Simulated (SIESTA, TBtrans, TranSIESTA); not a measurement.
# 3 layers of Al in Nb(110), on the host's in-plane sites (partly relaxed at zero bias, lead layers held): electron transport, part 4 of 4

Aim: how much does the transmission of 3 layers of Al in Nb(110), on the host's in-plane sites (partly relaxed at zero bias, lead layers held) hang on the level of theory, and what does each level cost? The current runs along the third cell vector; the first and last atoms are layers of the leads.

SIESTA 5.4.2, TranSIESTA 5.4.2 and TBtrans 5.4.2; PBE, numerical atomic orbitals (DZP), PseudoDojo norm-conserving files converted to PSML; periodic bulk run (the session's first sound run).

So far, transmission at the Fermi level: step 5 (T(E) at 0 V, case PBE, DZP) 0.684; step 8 (case energy shift 0.02 Ry) 0.691; step 10 (case basis SZP) 0.689; step 12 (LDA PseudoDojo norm-conserving, case functional LDA) 0.691.

### Step 13. Levels compared

This step: transmission of one junction over levels of basis, functional and code, with cost (SIESTA post-processed).

The levels are set side by side. They share one geometry, unless a row names other leads, so they differ by the settings that each row names.

Times from shared hosts; unsound rungs are left out. Ladder, by row:

```csv
level,program,"T at E_F, sum over listed spins",conductance (G0),r.m.s. of T(E) from the first row,"core-minutes, all zero-bias steps"
"PBE, DZP",TBtrans,0.6838,0.6838,0,27.75
energy shift 0.02 Ry,TBtrans,0.6912,0.6885,0.004914,26.95
basis SZP,TBtrans,0.6888,0.6895,0.008478,14.29
functional LDA,TBtrans,0.6909,0.6948,0.01059,25.99
```

1e-10 stands for smaller values and for energies where a level's lead has no channel. Table of transmission by energy, zero at the Fermi level:

```csv
energy (eV),"PBE, DZP",energy shift 0.02 Ry,basis SZP,functional LDA
-1.000,0.362,0.371,0.358,0.373
-0.920,0.383,0.380,0.385,0.390
-0.800,0.363,0.369,0.350,0.360
-0.720,0.381,0.384,0.400,0.382
-0.600,0.412,0.412,0.414,0.419
-0.520,0.480,0.470,0.486,0.490
-0.400,0.533,0.540,0.564,0.542
-0.320,0.621,0.626,0.639,0.634
-0.200,0.737,0.741,0.746,0.746
-0.120,0.755,0.760,0.765,0.768
0.000,0.684,0.691,0.689,0.691
0.120,0.615,0.616,0.611,0.628
0.200,0.551,0.552,0.549,0.568
0.320,0.510,0.514,0.511,0.525
0.400,0.449,0.451,0.454,0.476
0.480,0.390,0.385,0.387,0.392
0.600,0.342,0.340,0.351,0.349
0.720,0.323,0.323,0.324,0.333
0.800,0.332,0.333,0.333,0.341
0.880,0.330,0.327,0.330,0.337
1.000,0.320,0.318,0.315,0.327
```

### Step 14. The junction at zero bias: negf = false and bias = [0]

This step: PBE, numerical atomic orbitals (DZP), PseudoDojo norm-conserving files converted to PSML; periodic run of the junction (SIESTA 5.4.2).

Changed here: periodic cell. A periodic run needs no contour and no self-energies in its cycle; at zero bias it agrees with the open one where the leads screen well.

Input file DEV.fdf:

```
SystemLabel DEV
NumberOfAtoms 16
NumberOfSpecies 2
%block ChemicalSpeciesLabel
  1 41 Nb
  2 13 Al
%endblock ChemicalSpeciesLabel
LatticeConstant 1.0 Ang
%block LatticeVectors
  3.320000 0.000000 0.000000
  1.660000 2.347595 0.000000
  0.000000 0.000000 36.863912
%endblock LatticeVectors
AtomicCoordinatesFormat Ang
%block AtomicCoordinatesAndAtomicSpecies
  0.000000 0.000000 1.173797 1
  1.660000 0.000000 3.521392 1
  0.000000 0.000000 5.868986 1
  1.660000 0.000000 8.216581 1
  0.000000 0.000000 10.560609 1
  1.660000 0.000000 12.859435 1
  0.000000 0.000000 15.107590 2
  1.660000 0.000000 17.257872 2
  0.000000 0.000000 19.408862 2
  1.660000 0.000000 21.656208 1
  0.000000 0.000000 23.953881 1
  1.660000 0.000000 26.297213 1
  0.000000 0.000000 28.647331 1
  1.660000 0.000000 30.994926 1
  0.000000 0.000000 33.342520 1
  1.660000 0.000000 35.690115 1
%endblock AtomicCoordinatesAndAtomicSpecies
XC.Functional GGA
XC.Authors PBE
PAO.BasisSize DZP
PAO.EnergyShift 0.01 Ry
PAO.SplitNorm 0.15
Mesh.Cutoff 300 Ry
ElectronicTemperature 300 K
Spin non-polarized
MaxSCFIterations 200
SCF.MustConverge true
SCF.DM.Tolerance 0.0001
SCF.H.Tolerance 0.001 eV
SCF.Mixer.Method Pulay
SCF.Mixer.Weight 0.05
SCF.Mixer.History 10
WriteMullikenPop 1
%block kgrid.MonkhorstPack
  8 0 0 0.0
  0 10 0 0.0
  0 0 2 0.0
%endblock kgrid.MonkhorstPack
%block TS.Elecs
  Left
  Right
%endblock TS.Elecs
%block TS.Elec.Left
  HS ELEC.TSHS
  DM-init bulk
  chemical-potential Left
  semi-inf-direction -A3
  electrode-position 1
  bulk true
  Eta 0.0001 eV
  Out-of-core true
  tbt.Out-of-core false
%endblock TS.Elec.Left
%block TS.Elec.Right
  HS ELEC.TSHS
  DM-init bulk
  chemical-potential Right
  semi-inf-direction +A3
  electrode-position end -1
  bulk true
  Eta 0.0001 eV
  Out-of-core true
  tbt.Out-of-core false
%endblock TS.Elec.Right
%block TS.ChemPots
  Left
  Right
%endblock TS.ChemPots
%block TS.ChemPot.Left
  mu V/2
  contour.eq
    begin
      C-Left
      T-Left
    end
%endblock TS.ChemPot.Left
%block TS.Contour.C-Left
  part circle
  from -80.0 eV + V/2 to -10 kT + V/2
  points 40
  method g-legendre
%endblock TS.Contour.C-Left
%block TS.Contour.T-Left
  part tail
  from prev to inf
  points 10
  method g-fermi
%endblock TS.Contour.T-Left
%block TS.ChemPot.Right
  mu -V/2
  contour.eq
    begin
      C-Right
      T-Right
    end
%endblock TS.ChemPot.Right
%block TS.Contour.C-Right
  part circle
  from -80.0 eV - V/2 to -10 kT - V/2
  points 40
  method g-legendre
%endblock TS.Contour.C-Right
%block TS.Contour.T-Right
  part tail
  from prev to inf
  points 10
  method g-fermi
%endblock TS.Contour.T-Right
TS.Elecs.Neglect.Principal true
TS.Contours.Eq.Pole 2.5 eV
%block TS.Contours.nEq
  neq
%endblock TS.Contours.nEq
%block TS.Contour.nEq.neq
  part line
  from -|V|/2 - 5 kT to |V|/2 + 5 kT
  delta 0.02 eV
  method mid-rule
%endblock TS.Contour.nEq.neq
Diag.ParallelOverK true
SaveElectrostaticPotential true
DM.UseSaveDM true
SolutionMethod diagon
TS.HS.Save true
```

On the command line:

```
> OMP_NUM_THREADS=1 mpirun -n 4 siesta DEV.fdf > dzp.v0.scf0.out
```

Output:

```text
[...]
initatomlists: Number of atoms, orbitals, and projectors:     16   286   288
siesta: k-grid: Number of k-points = 93
Attempting to read DM from file... Failed...
InitMesh: MESH = 30 x 30 x 400 = 360000
[...]
iscf     Eharris(eV)        E_KS(eV)     FreeEng(eV)     dDmax    Ef(eV) dHmax(eV)
[...]
scf:   30   -22213.091564   -22213.091564   -22213.143783  0.000098 -4.270789  0.002872
   scf:   31   -22213.091565   -22213.091565   -22213.143783  0.000039 -4.270965  0.004739
   scf:   32   -22213.091564   -22213.091565   -22213.143783  0.000015 -4.271028  0.006296
   scf:   33   -22213.091566   -22213.091565   -22213.143784  0.000063 -4.271356  0.000667
[...]
SCF Convergence by DM+H criterion
max |DM_out - DM_in|         :     0.0000627982
max |H_out - H_in|      (eV) :     0.0006665716
SCF cycle converged after 33 iterations
siesta:         Total =  -22213.091565
siesta:         Fermi =      -4.271356
Job completed
```

Wall time 2.4 min (4 MPI ranks of Arm Neoverse V1, shared host); peak memory 1.2 GiB.

Counted from each run's Fermi level, the end layer's on-site energies lie 0.0020 eV from those of the bulk electrode, a small step on average. The largest force on an atom between the electrode layers is 0.52 eV/Å.

### Step 15. T(E) at 0 V: negf = false and bias = [0]

This step: PBE, numerical atomic orbitals (DZP), PseudoDojo norm-conserving files converted to PSML; Hamiltonian of the periodic cell between leads' self-energies (TBtrans 5.4.2).

Input file TBT.fdf:

```
TS.Voltage 0 eV
TBT.HS DEV.TSHS
%block TBT.k
  16 0 0 0.0
  0 18 0 0.0
  0 0 1 0.0
%endblock TBT.k
%block TBT.Contour.line
  from -1.02 eV to 1.02 eV
  delta 0.04 eV
  method mid-rule
%endblock TBT.Contour.line
TBT.T.Bulk true
TBT.DOS.Gf true
TBT.T.Eig 0
TBT.Elecs.Eta 0.0001 eV
%include DEV.fdf
```

On the command line:

```
> OMP_NUM_THREADS=1 mpirun -n 4 tbtrans TBT.fdf > dzp.v0.tbt0.out
```

Output:

```text
[set-up: chosen lines alone; mixer, timer, moment and ruler lines and repeats of a warning are left out throughout]
                           *  WELCOME TO TBtrans  *
reinit: Reading from file TBT.fdf
reinit: System Label: DEV
tbt: Number of transport k-points = 146
tbt: Electronic temperature (reference)             =  300.0000 K
tbt: No applied bias
tbt:           >> Electrodes <<
tbt: >> Left
tbt:   Chemical shift                               =    0.000000 eV
tbt:   Electronic temperature                       =  300.000000 K
[...]
tbt:   Chemical shift                               =    0.000000 eV
tbt:   Electronic temperature                       =  300.000000 K
tbt:   Electrode self-energy imaginary Eta          =  0.1000E-03 eV
ts:              >> TBtrans contour <<
 Left principal cell is perfect!
 Right principal cell is perfect!
Region (8): [A]-device
  [ 5 -- 12 ]
  [ 1 -- 4 ]
  [ 5 -- 8 ]
  [ 13 -- 16 ]
  [ 9 -- 12 ]
Region (3): [TRI] device region
tbt: [memory] sum of electrode and sparse: 9.605 MB
tbt: Estimated file size of DEV.TBT.nc: 8.219 MB
[...]
Currents (ensure entire Fermi function window):
Left -> Right, V [V] / I [A]:  0.00000     V /  0.00000     A
Left -> Right, V [V] / P [W]:  0.00000     V /  0.00000     W
```

The job ended after 93 s (4 MPI ranks; peak memory 0.23 GiB).

One spin. Table of transmission by energy, zero at the Fermi level:

energy (eV), transmission and a bar from the least value:
```
   -1.000      0.362 ###
   -0.920      0.384 #####
   -0.880      0.394 #####
   -0.800      0.366 ###
   -0.720      0.381 ####
   -0.640      0.389 #####
   -0.600      0.411 ######
   -0.520      0.481 ###########
   -0.440      0.526 ##############
   -0.360      0.587 ##################
   -0.320      0.622 #####################
   -0.240      0.690 #########################
   -0.160      0.750 #############################
   -0.120      0.758 ##############################
   -0.040      0.709 ###########################
    0.000      0.687 #########################
    0.040      0.661 #######################
    0.120      0.616 ####################
    0.160      0.597 ###################
    0.240      0.529 ##############
    0.320      0.511 #############
    0.360      0.498 ############
    0.440      0.401 ######
    0.520      0.366 ###
    0.600      0.341 ##
    0.640      0.331 #
    0.720      0.321 
    0.800      0.331 #
    0.880      0.328 #
    0.920      0.324 
    1.000      0.318
```

The conductance is 0.686 G0, within 0.5 % of that of the case PBE, DZP. By hand: Mott's formula S = −(π²k²T/3e) d ln T/dE has the factor 7.33 µV/K × eV at 300 K; T(−0.05 eV) = 0.7165 and T(+0.05 eV) = 0.6564 give a slope of -0.875 per eV and S ≈ 6.41 µV/K, against 6.18 from the full integral. Per area that is a resistance of 0.00147 Ω µm², or 0.935 fΩ m² once the contact resistance of the lead's 1.896 channels (thermal mean) is taken off.

### Step 16. Results

- conductance, PBE, DZP: 0.684 G₀
- conductance, energy shift 0.02 Ry: 0.689 G₀
- conductance, basis SZP: 0.689 G₀
- conductance, functional LDA: 0.695 G₀
- conductance, periodic cell, no harm here: 0.686 G₀

**Reading.** The conductance is 0.684 G0 by PBE, DZP and spans 0.684 (PBE, DZP) to 0.695 G0 (functional LDA) over the 4 levels of the ladder counted here; side tests aren't counted. So the choice hardly matters here. In the case PBE, DZP the junction passes 36 % of what the lead's channels allow. Among rungs that give a conductance the cost spans 14 to 28 core-minutes on shared hosts, where costs within about 30 % count as alike and the number of cycles enters too; among the ladder's rungs the cheapest within 10 % of the conductance by PBE, DZP is basis SZP, a match at the Fermi level that need not hold over the whole curve. The relaxation did not reach its force limit, so the geometry of all these runs is only partly relaxed. The transverse mesh and the energy step were not refined, so the conductance is not shown to be converged. TranSIESTA warns that the electrodes have fewer than the 20 k-points along the current that it recommends. The film keeps the host's in-plane lattice and layer stacking, a strained phase that need not be stable. bcc stacking is not the stable structure of Al, so the film is a hypothetical or metastable phase. Of the session's 19 records, 5 are not shown: repeated electrode runs and relaxations, cycles of the same form as earlier ones, some side tests of settings, or summaries that rest on unsound runs.

[Logs are printed without paths, hosts, clocks, repeated set-up lines and the standing remarks that a program may print on its own settings, such as how far it seeks lower states.]

[Hosts, paths, dates, database ids (printed as entryN), source tags and the programs' standing remarks are cut or masked in the printed files.]

[The hand estimate by Mott's formula is printed only where it lies within 25 % of the full integral.]
